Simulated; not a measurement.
Computed results, one entry a study.

## Structural relaxation of random alloy of the zinc-blende GaP-InP line, x = 0.375 (64 atoms)

The cell holds 64 atoms: 20 Ga, 32 P and 12 In. Cell: a = 11.360 Å, b = 11.360 Å, c = 11.359 Å, α = 90.0°, β = 90.0°, γ = 90.0°. It derives from GaP (zinc-blende GaP-InP) and InP, repeated 2×2×2. zinc-blende GaP-InP: 64 atoms, 12 of 32 Ga sites given to In at random, cell and internal coordinates interpolated linearly between the end members (Vegard's rule), displaced by a Gaussian of 0.02 Å. Lattice constants are starting values near those of PBE; then relaxed.

* method: Kohn-Sham DFT, PBE, PAW (set soft_2), plane waves (and 3 further levels or steps)
* program: unnamed code
* settings of one run: cutoff 420 eV, 1×1×1 k-mesh, Fermi-Dirac occupations, smearing width 0.025 eV, threads 4, repeats 1×1×1, PAW set soft 2
* cost: 7 runs, 6.2 min in all on 4 threads of Intel Xeon 6975P-C (Granite Rapids), shared host (the runs of this entry)
* notes: One k-point samples the zone, so gaps and level spacings can miss the band edges. Between filled and empty levels lie 0.950 eV (at Γ alone); a semilocal functional tends to put such gaps too low. The host structure and its lattice constant were typed by rule, without a check against the phase diagram. Only the Γ point is sampled in the main run, in a cell whose shortest periodic width is 11 Å.
* energy change in the relaxation: -57.79 meV/atom
* r.m.s. displacement: 0.116 Å
* largest displacement: 0.225 Å
* free energy per atom: -2609.9011 eV/atom
* density: 4.263 g/cm³
* pressure: 0.0008463 GPa
* r.m.s. force component: 0.00186 eV/Å
* spacing of highest filled and lowest empty level: 0.9499 eV
* wall time of the 7 DFT runs: 6.2 min

Relaxation lowers the energy by 57.8 meV/atom and moves atoms by 0.12 Å r.m.s.; the r.m.s. force component goes from 0.66 to 0.0019 eV/Å. Displacements are taken in the final cell, so they leave out its strain. By the final cutoffs no bond was broken or made. The cell grew by 0.1 % in volume.

[Hosts, paths, dates, database ids (printed as entryN), source tags and the programs' standing remarks are cut or masked in the printed files.]
